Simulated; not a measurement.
# C on Ta(110): change of the work function, part 2 of 4

Wanted: Δφ(θ) for C/Ta(110), starting from the hollow site.

Plane-wave DFT, PBE, built-in PAW (set soft_1); PAW set soft_1.

So far, work function, upper face (eV): step 2 (the clean slab) 4.76.

## (3) Adsorbate added, k-mesh 4×4×1, coverage 0.111 ML

System of this step: Ta36C (C/Ta(110)). The cell holds 37 atoms: 36 Ta and 1 C. Cell: a = 8.600 Å, b = 8.600 Å, c = 26.905 Å, α = 90.0°, β = 90.0°, γ = 70.5°. Vacuum lies along c.

The clean slab as it ended is repeated in the plane and the adsorbate is set on one face; the cell's size fixes the coverage, and the k-mesh shrinks with it to keep the sampling density about even. Adsorbate and upper layers relax, since the dipole depends on the height.

input.yaml reads:

```yaml
crystal:
  lattice:
    - [7.0215703371, -4.965, 0.0]
    - [7.0215703371, 4.965, 0.0]
    - [0.0, 0.0, 26.9046225242]
  atoms:
    - { symbol: Ta, position: [0.0, 0.0, 0.3345150073] }
    - { symbol: Ta, position: [0.1666666667, 0.1666666667, 0.4215083648] }
    - { symbol: Ta, position: [0.0, 0.0, 0.5086024952] }
    - { symbol: Ta, position: [0.1666666667, 0.1666666667, 0.5922049838] }
    - { symbol: Ta, position: [0.0, 0.3333333333, 0.3345150073] }
    - { symbol: Ta, position: [0.1666666667, 0.5, 0.4215083648] }
    - { symbol: Ta, position: [0.0, 0.3333333333, 0.5086024952] }
    - { symbol: Ta, position: [0.1666666667, 0.5, 0.5922049838] }
    - { symbol: Ta, position: [0.0, 0.6666666667, 0.3345150073] }
    - { symbol: Ta, position: [0.1666666667, 0.8333333333, 0.4215083648] }
    - { symbol: Ta, position: [0.0, 0.6666666667, 0.5086024952] }
    - { symbol: Ta, position: [0.1666666667, 0.8333333333, 0.5922049838] }
    - { symbol: Ta, position: [0.3333333333, 0.0, 0.3345150073] }
    - { symbol: Ta, position: [0.5, 0.1666666667, 0.4215083648] }
    - { symbol: Ta, position: [0.3333333333, 0.0, 0.5086024952] }
    - { symbol: Ta, position: [0.5, 0.1666666667, 0.5922049838] }
    - { symbol: Ta, position: [0.3333333333, 0.3333333333, 0.3345150073] }
    - { symbol: Ta, position: [0.5, 0.5, 0.4215083648] }
    - { symbol: Ta, position: [0.3333333333, 0.3333333333, 0.5086024952] }
    - { symbol: Ta, position: [0.5, 0.5, 0.5922049838] }
    - { symbol: Ta, position: [0.3333333333, 0.6666666667, 0.3345150073] }
    - { symbol: Ta, position: [0.5, 0.8333333333, 0.4215083648] }
    - { symbol: Ta, position: [0.3333333333, 0.6666666667, 0.5086024952] }
    - { symbol: Ta, position: [0.5, 0.8333333333, 0.5922049838] }
    - { symbol: Ta, position: [0.6666666667, 0.0, 0.3345150073] }
    - { symbol: Ta, position: [0.8333333333, 0.1666666667, 0.4215083648] }
    - { symbol: Ta, position: [0.6666666667, 0.0, 0.5086024952] }
    - { symbol: Ta, position: [0.8333333333, 0.1666666667, 0.5922049838] }
    - { symbol: Ta, position: [0.6666666667, 0.3333333333, 0.3345150073] }
    - { symbol: Ta, position: [0.8333333333, 0.5, 0.4215083648] }
    - { symbol: Ta, position: [0.6666666667, 0.3333333333, 0.5086024952] }
    - { symbol: Ta, position: [0.8333333333, 0.5, 0.5922049838] }
    - { symbol: Ta, position: [0.6666666667, 0.6666666667, 0.3345150073] }
    - { symbol: Ta, position: [0.8333333333, 0.8333333333, 0.4215083648] }
    - { symbol: Ta, position: [0.6666666667, 0.6666666667, 0.5086024952] }
    - { symbol: Ta, position: [0.8333333333, 0.8333333333, 0.5922049838] }
    - { symbol: C, position: [0.28, 0.28, 0.6654849927] }
kpoints:
  mp_grid: { grid: [4, 4, 1] }
hamiltonian:
  xc: pbe
  pseudopotentials: { kind: paw, paw: { folder: soft_1 } }
scf:
  occupations: { method: fermi_dirac, width: 0.1 }
  convergence: { dr2_threshold: 1.0e-08 }
efield:
  axis: 3
  dipole_correction: true
  ramp_position: 0.97
  ramp_width: 0.06
relax:
  f_tol: 0.02
  max_steps: 60
  constraints:
    - { sites: [0, 1, 4, 5, 8, 9, 12, 13, 16, 17, 20, 21, 24, 25, 28, 29, 32, 33] }
output:
  write_potential: true
  write_density: true
  volumetric_format: npy
```

Command:

```console
dft run input.yaml --threads 4 --pin off --max-ram 16384MiB --backend cpu --events-out ev --progress --plain --runs-dir out
```

Numbers of over 12 decimals in the logs are rounded to 6 here.

The program printed:

```text
[...]
Crystal: 37 atoms, lattice volume = 1875.903 Å³
Basis set: ecut = 420 eV, 36703 PW (Γ), exchange–correlation on 120×120×360 points (8 copies of the dense FFT grid, shifted against one another)
Bands: 284, of which v1, the nominal top of the filled ones, is band 236 counted from 1 (235 counted from 0)
Symmetry: 2 space group operations
[...]
k-points: 7 of 16 (time reversal used)
[...]
SCF iter   1: F=—  HF=-357848.434366 eV  |F-HF|=—  |Δ(HF+E_count)|=         —  Δρ=3.91e-2  dr2=3.69e2  ethr=3.10e-3  p=-0.000 e·Å  D=-4.80e-9 V/Å  ΔV_dip=0.00 eV  dr2_dipole=8.93e0  V_vac-E_F(+/−)=7.41/7.41 eV  ⟨swp⟩=12.0  Hψ=11102  notcnv=0
[...]
SCF iter  12: F=-357823.996410 eV  HF=-357823.996410 eV  |F-HF|=1.69e-8  |Δ(HF+E_count)|=   3.10e-8  Δρ=2.79e-7  dr2=2.27e-9  ethr=2.12e-12  p=-0.172 e·Å  D=-1.66e-2 V/Å  ΔV_dip=0.45 eV  dr2_dipole=1.08e-10  V_vac-E_F(+/−)=5.24/4.80 eV  ⟨swp⟩=10.0  Hψ=13702  notcnv=0
SCF 1 converged in 12 iterations: F = -357823.996410 eV  dr2 = 2.27e-9
[...]
relax step   1: F+E_penalty+E_count = -357823.99640994 eV  Δ(F+E_penalty+E_count) = +0.000e0 eV  max|allowed force component| = 4.467e0 eV/Å  Δτ_max = 0.0000 Å  (12 SCF iters, accepted)
[...]
SCF iter  10: F=-357825.357781 eV  HF=-357825.357781 eV  |F-HF|=6.46e-9  |Δ(HF+E_count)|=   3.40e-8  Δρ=1.68e-7  dr2=1.40e-9  ethr=2.12e-12  p=-0.130 e·Å  D=-1.25e-2 V/Å  ΔV_dip=0.34 eV  dr2_dipole=2.42e-11  V_vac-E_F(+/−)=5.12/4.79 eV  ⟨swp⟩=9.9  Hψ=13385  notcnv=0
SCF 2 converged in 10 iterations: F = -357825.357781 eV  dr2 = 1.40e-9
relax step   2: F+E_penalty+E_count = -357825.35778121 eV  Δ(F+E_penalty+E_count) = -1.361e0 eV  max|allowed force component| = 4.776e0 eV/Å  Δτ_max = 0.1950 Å  (10 SCF iters, accepted)
[...]
SCF iter   9: F=-357826.486346 eV  HF=-357826.486346 eV  |F-HF|=1.33e-8  |Δ(HF+E_count)|=   1.13e-7  Δρ=2.45e-7  dr2=1.75e-9  ethr=2.12e-12  p=-0.082 e·Å  D=-7.92e-3 V/Å  ΔV_dip=0.21 eV  dr2_dipole=3.83e-11  V_vac-E_F(+/−)=5.00/4.78 eV  ⟨swp⟩=10.0  Hψ=13818  notcnv=0
SCF 3 converged in 9 iterations: F = -357826.486346 eV  dr2 = 1.75e-9
relax step   3: F+E_penalty+E_count = -357826.48634557 eV  Δ(F+E_penalty+E_count) = -1.129e0 eV  max|allowed force component| = 3.700e0 eV/Å  Δτ_max = 0.1949 Å  (9 SCF iters, accepted)
[... from here on, the SCF cycles and remarks between the steps are left out ...]
relax step   4: F+E_penalty+E_count = -357827.11172471 eV  Δ(F+E_penalty+E_count) = -6.254e-1 eV  max|allowed force component| = 1.460e0 eV/Å  Δτ_max = 0.1948 Å  (9 SCF iters, accepted)
relax step   5: F+E_penalty+E_count = -357827.38992508 eV  Δ(F+E_penalty+E_count) = -2.782e-1 eV  max|allowed force component| = 5.830e-1 eV/Å  Δτ_max = 0.1946 Å  (9 SCF iters, accepted)
relax step   6: F+E_penalty+E_count = -357827.49498640 eV  Δ(F+E_penalty+E_count) = -1.051e-1 eV  max|allowed force component| = 3.545e-1 eV/Å  Δτ_max = 0.1949 Å  (9 SCF iters, accepted)
relax step   7: F+E_penalty+E_count = -357827.61891869 eV  Δ(F+E_penalty+E_count) = -1.239e-1 eV  max|allowed force component| = 6.408e-1 eV/Å  Δτ_max = 0.2000 Å  (9 SCF iters, accepted)
relax step   8: F+E_penalty+E_count = -357827.83727625 eV  Δ(F+E_penalty+E_count) = -2.184e-1 eV  max|allowed force component| = 8.058e-1 eV/Å  Δτ_max = 0.1949 Å  (9 SCF iters, accepted)
relax step   9: F+E_penalty+E_count = -357828.14637701 eV  Δ(F+E_penalty+E_count) = -3.091e-1 eV  max|allowed force component| = 9.059e-1 eV/Å  Δτ_max = 0.1953 Å  (9 SCF iters, accepted)
relax step  10: F+E_penalty+E_count = -357828.35172733 eV  Δ(F+E_penalty+E_count) = -2.054e-1 eV  max|allowed force component| = 8.681e-1 eV/Å  Δτ_max = 0.1954 Å  (9 SCF iters, accepted)
relax step  11: F+E_penalty+E_count = -357828.44746404 eV  Δ(F+E_penalty+E_count) = -9.574e-2 eV  max|allowed force component| = 5.663e-1 eV/Å  Δτ_max = 0.1722 Å  (9 SCF iters, accepted)
relax step  12: F+E_penalty+E_count = -357828.46959915 eV  Δ(F+E_penalty+E_count) = -2.214e-2 eV  max|allowed force component| = 2.117e-1 eV/Å  Δτ_max = 0.0731 Å  (8 SCF iters, accepted)
relax step  13: F+E_penalty+E_count = -357828.47510632 eV  Δ(F+E_penalty+E_count) = -5.507e-3 eV  max|allowed force component| = 2.792e-2 eV/Å  Δτ_max = 0.0192 Å  (8 SCF iters, accepted)
SCF iter   1: F=—  HF=-357828.476299 eV  |F-HF|=—  |Δ(HF+E_count)|=         —  Δρ=1.38e-4  dr2=1.20e-3  ethr=1.49e-6  p=0.039 e·Å  D=3.76e-3 V/Å  ΔV_dip=-0.10 eV  dr2_dipole=3.72e-5  V_vac-E_F(+/−)=4.71/4.82 eV  ⟨swp⟩=2.0  Hψ=3111  notcnv=0  defer=7
[...]
SCF iter   7: F=-357828.475377 eV  HF=-357828.475377 eV  |F-HF|=9.37e-9  |Δ(HF+E_count)|=   3.09e-8  Δρ=1.60e-7  dr2=8.19e-10  ethr=2.12e-12  p=0.039 e·Å  D=3.74e-3 V/Å  ΔV_dip=-0.10 eV  dr2_dipole=7.70e-12  V_vac-E_F(+/−)=4.71/4.82 eV  ⟨swp⟩=9.9  Hψ=13525  notcnv=0
SCF 14 converged in 7 iterations: F = -357828.475377 eV  dr2 = 8.19e-10
relax step  14: F+E_penalty+E_count = -357828.47537743 eV  Δ(F+E_penalty+E_count) = -2.711e-4 eV  max|allowed force component| = 4.912e-3 eV/Å  Δτ_max = 0.0033 Å  (7 SCF iters, accepted)
NSCF: frozen V_eff on 7 k-points
[...]
WARN: The output density's exchange-correlation potential varies sharply where the density is thin. Do not read a vacuum level from v_tot or v_xc, or from such a field of the output density. On a cell that repeats whose density bears no net charge and no dipole along the vacuum's axis use v_es (v_loc + v_h of the components); under efield.dipole_correction with no amplitude use v_es + v_field, which holds any externa [...]
SCF converged after 7 iterations
Free energy (F): -357828.475377 eV
[...]
Internal energy: -357826.871457 eV  (E = F + TS)
E sigma→0 (E₀):  -357827.673417 eV
Entropy (-TS):   -1.603920 eV (-43.349 meV/atom)
Fermi energy:    3.498743 eV
Dipole field:    D = 0.003738 V/Å  (p = 0.038756 e·Å, saw-weighted, corrected)
Work function:   Φ+ = 4.7150 eV   Φ− = 4.8156 eV
[...]
--- Forces (eV/Å), atoms counted from 1 ---
  atom   1  Ta     0.02425636     0.00000000     0.37380515
  atom   2  Ta     0.17348731     0.00000000    -0.28704121
  atom   3  Ta     0.00148955     0.00000000    -0.00305274
  atom   4  Ta    -0.00293087     0.00000000     0.00120951
  atom   5  Ta    -0.01060075    -0.00610095     0.42154024
  atom   6  Ta    -0.00007613    -0.10110252    -0.32099954
  atom   7  Ta     0.00119679    -0.00116574    -0.00133256
  atom   8  Ta    -0.00001257     0.00047085     0.00209458
  atom   9  Ta    -0.00001435    -0.02953852     0.40041489
  atom  10  Ta     0.04933659    -0.02198969    -0.46355432
  atom  11  Ta    -0.00045444     0.00009594    -0.00149618
  atom  12  Ta    -0.00021931    -0.00204475    -0.00056199
  atom  13  Ta    -0.01060075     0.00610095     0.42154024
  atom  14  Ta    -0.00007613     0.10110252    -0.32099954
  atom  15  Ta     0.00119679     0.00116574    -0.00133256
  atom  16  Ta    -0.00001257    -0.00047085     0.00209458
  atom  17  Ta     0.00002004     0.00000000     0.50025866
  atom  18  Ta    -0.17358085     0.00000000    -0.28824643
  atom  19  Ta     0.00261806     0.00000000    -0.00491183
  atom  20  Ta     0.00369764     0.00000000     0.00300559
  atom  21  Ta     0.01057127    -0.00627638     0.42158169
  atom  22  Ta    -0.04988755     0.02234121    -0.46398957
  atom  23  Ta    -0.00122275    -0.00085511     0.00056830
  atom  24  Ta    -0.00184439    -0.00023342     0.00142171
  atom  25  Ta    -0.00001435     0.02953852     0.40041489
  atom  26  Ta     0.04933659     0.02198969    -0.46355432
  atom  27  Ta    -0.00045444    -0.00009594    -0.00149618
  atom  28  Ta    -0.00021931     0.00204475    -0.00056199
  atom  29  Ta     0.01057127     0.00627638     0.42158169
  atom  30  Ta    -0.04988755    -0.02234121    -0.46398957
  atom  31  Ta    -0.00122275     0.00085511     0.00056830
  atom  32  Ta    -0.00184439     0.00023342     0.00142171
  atom  33  Ta    -0.02419339     0.00000000     0.37378239
  atom  34  Ta    -0.00024084     0.00000000    -0.66245380
  atom  35  Ta     0.00175644     0.00000000    -0.00153155
  atom  36  Ta     0.00027551     0.00000000     0.00285544
  atom  37  C     -0.00020051     0.00000000     0.00094117
  max |Σ_I F_I| component: 5.14e-6 eV/Å
--- Band table (eV; the first three rows and the last of 7) ---
  k-point 0: bands = [... 232 lower, 3.3225, 3.4138, 3.4179, 3.4556, 3.4624, 3.5774, 3.6203, 3.7290, ... 44 higher]
  k-point 1: bands = [... 232 lower, 3.3200, 3.3947, 3.4422, 3.4624, 3.4774, 3.5607, 3.6004, 3.7335, ... 44 higher]
  k-point 2: bands = [... 232 lower, 3.3868, 3.3938, 3.4136, 3.4552, 3.5000, 3.5314, 3.5699, 3.5795, ... 44 higher]
  k-point 6: bands = [... 232 lower, 3.2906, 3.4248, 3.4633, 3.4820, 3.4908, 3.5203, 3.5379, 3.5888, ... 44 higher]
--- Relaxed structure (14 steps of the walk, 14 accepted, 0 SCFs on fresh bases) ---
  F+E_penalty+E_count = -357828.47537743 eV   max|allowed force component| = 4.912e-3 eV/Å
  atoms:
    - { symbol: Ta, position: [0.0, 0.0, 0.334515] }
    - { symbol: Ta, position: [0.1666666667, 0.1666666667, 0.4215083648] }
    - { symbol: Ta, position: [0.00314296, 0.00314296, 0.508200] }
    - { symbol: Ta, position: [0.178422, 0.178422, 0.592337] }
    - { symbol: Ta, position: [0.0, 0.3333333333, 0.334515] }
    - { symbol: Ta, position: [0.1666666667, 0.5, 0.4215083648] }
    - { symbol: Ta, position: [-0.00170153, 0.336468, 0.508758] }
    - { symbol: Ta, position: [0.126714, 0.539973, 0.596707] }
    - { symbol: Ta, position: [0.0, 0.6666666667, 0.334515] }
    - { symbol: Ta, position: [0.166667, 0.833333, 0.4215083648] }
    - { symbol: Ta, position: [-0.00605509, 0.672715, 0.506332] }
    - { symbol: Ta, position: [0.167145, 0.846732, 0.593524] }
    - { symbol: Ta, position: [0.3333333333, 0.0, 0.334515] }
    - { symbol: Ta, position: [0.5, 0.1666666667, 0.4215083648] }
    - { symbol: Ta, position: [0.336468, -0.00170153, 0.508758] }
    - { symbol: Ta, position: [0.539973, 0.126714, 0.596707] }
    - { symbol: Ta, position: [0.3333333333, 0.3333333333, 0.334515] }
    - { symbol: Ta, position: [0.5, 0.5, 0.4215083648] }
    - { symbol: Ta, position: [0.333314, 0.333314, 0.512538] }
    - { symbol: Ta, position: [0.488256, 0.488256, 0.592322] }
    - { symbol: Ta, position: [0.333333, 0.6666666667, 0.334515] }
    - { symbol: Ta, position: [0.5, 0.833333, 0.4215083648] }
    - { symbol: Ta, position: [0.330182, 0.668365, 0.508754] }
    - { symbol: Ta, position: [0.499491, 0.819997, 0.593510] }
    - { symbol: Ta, position: [0.6666666667, 0.0, 0.334515] }
    - { symbol: Ta, position: [0.833333, 0.166667, 0.4215083648] }
    - { symbol: Ta, position: [0.672715, -0.00605509, 0.506332] }
    - { symbol: Ta, position: [0.846732, 0.167145, 0.593524] }
    - { symbol: Ta, position: [0.6666666667, 0.333333, 0.334515] }
    - { symbol: Ta, position: [0.833333, 0.5, 0.4215083648] }
    - { symbol: Ta, position: [0.668365, 0.330182, 0.508754] }
    - { symbol: Ta, position: [0.819997, 0.499491, 0.593510] }
    - { symbol: Ta, position: [0.6666666667, 0.6666666667, 0.334515] }
    - { symbol: Ta, position: [0.8333333333, 0.8333333333, 0.4215083648] }
    - { symbol: Ta, position: [0.663501, 0.663501, 0.508194] }
    - { symbol: Ta, position: [0.833324, 0.833324, 0.592794] }
    - { symbol: C, position: [0.333343, 0.333343, 0.604040] }
```

Run time: 39 min. Hardware: 4 threads of Arm Neoverse V1, shared host; peak memory 9.5 GiB; 2.6 h of CPU time.

Step by step:

```
step  energy less that of the first step (eV)  largest force component (eV/Å)
   1                                   0.0000                          4.4673
   2                                  -1.3614                          4.7758
   3                                  -2.4899                          3.7001
   4                                  -3.1153                          1.4601
   5                                  -3.3935                          0.5830
   6                                  -3.4986                          0.3545
   7                                  -3.6225                          0.6408
   8                                  -3.8409                          0.8058
   9                                  -4.1500                          0.9059
  10                                  -4.3553                          0.8681
  11                                  -4.4511                          0.5663
  12                                  -4.4732                          0.2117
  13                                  -4.4787                          0.0279
  14                                  -4.4790                          0.0049
```

The run keeps the 2 symmetry operations that it works with, so distortions that break them were not tested.

The atoms that moved most (Å):

```
atom      dx      dy      dz  length
 C37   0.749   0.000  -1.653   1.815
 Ta8   0.000   0.397   0.121   0.415
Ta16   0.000  -0.397   0.121   0.415
 Ta4   0.165   0.000   0.004   0.165
Ta20  -0.165   0.000   0.003   0.165
Ta12   0.097   0.064   0.035   0.122
Ta28   0.097  -0.064   0.035   0.122
Ta24  -0.097  -0.064   0.035   0.121
```

Final coordinates:

```xyz
37
Lattice="7.0216 -4.9650 0.0000 7.0216 4.9650 0.0000 0.0000 0.0000 26.9046" Properties=species:S:1:pos:R:3
Ta    0.0000    0.0000    9.0000
Ta    2.3405    0.0000   11.3405
Ta    0.0441    0.0000   13.6729
Ta    2.5056    0.0000   15.9366
Ta    2.3405    1.6550    9.0000
Ta    4.6810    1.6550   11.3405
Ta    2.3506    1.6790   13.6879
Ta    4.6812    2.0518   16.0542
Ta    4.6810    3.3100    9.0000
Ta    7.0216    3.3100   11.3405
Ta    4.6810    3.3701   13.6227
Ta    7.1190    3.3741   15.9685
Ta    2.3405   -1.6550    9.0000
Ta    4.6810   -1.6550   11.3405
Ta    2.3506   -1.6790   13.6879
Ta    4.6812   -2.0518   16.0542
Ta    4.6810    0.0000    9.0000
Ta    7.0216    0.0000   11.3405
Ta    4.6808    0.0000   13.7897
Ta    6.8566    0.0000   15.9362
Ta    7.0216    1.6550    9.0000
Ta    9.3621    1.6550   11.3405
Ta    7.0114    1.6791   13.6878
Ta    9.2649    1.5913   15.9682
Ta    4.6810   -3.3100    9.0000
Ta    7.0216   -3.3100   11.3405
Ta    4.6810   -3.3701   13.6227
Ta    7.1190   -3.3741   15.9685
Ta    7.0216   -1.6550    9.0000
Ta    9.3621   -1.6550   11.3405
Ta    7.0114   -1.6791   13.6878
Ta    9.2649   -1.5913   15.9682
Ta    9.3621    0.0000    9.0000
Ta   11.7026    0.0000   11.3405
Ta    9.3176    0.0000   13.6728
Ta   11.7025    0.0000   15.9489
C     4.6812    0.0000   16.2515
```

Numbers from this step:

- energy at zero smearing: -357827.6734 eV
- work function, upper face: 4.715 eV
- work function, lower face: 4.816 eV
- dipole along the normal: 0.03876 e·Å
- step between the vacuum levels: -0.1006 eV

Running mean over 2.341 Å of the planar mean; the ramp of the sawtooth is left out. Electron's electrostatic potential energy less the Fermi level against z:

```
z (Å)  electron's electrostatic potential energy less the Fermi level (eV)
    4                                                                 4.81
    5                                                                 4.80
    6                                                                 4.62
    7                                                                 2.98
    8                                                                -4.90
    9                                                                -9.71
   10                                                                -9.65
   11                                                                -9.59
   12                                                                -9.60
   13                                                                -9.58
   14                                                                -9.74
   15                                                                -10.2
   16                                                                -10.1
   17                                                                -5.02
   18                                                                 2.99
   19                                                                 4.55
   20                                                                 4.70
   21                                                                 4.71
   22                                                                 4.71
   23                                                                 4.71
```

The relaxation took 14 steps and lowered the energy by 4.5 eV; the largest force on the free atoms ends at 0.0049 eV/Å.

The covered face has 4.72 eV, -0.05 eV against the clean one; the bare back face has moved by +0.00 eV, a measure of how thin the slab is. The added atoms end 0.2 Å over the highest substrate atom on average, so this is no overlayer any more.

[end of part 2 of 4]

[Logs are printed without paths, hosts, clocks, repeated set-up lines and the standing remarks that a program may print on its own settings, such as how far it seeks lower states.]

[Hosts, paths, dates, database ids (printed as entryN), source tags and the programs' standing remarks are cut or masked in the printed files.]

[Maps of the electrostatic potential energy from the program leave out the sawtooth potential of an applied field or a dipole correction, so their vacuum need not be flat; planar profiles and work functions include it.]
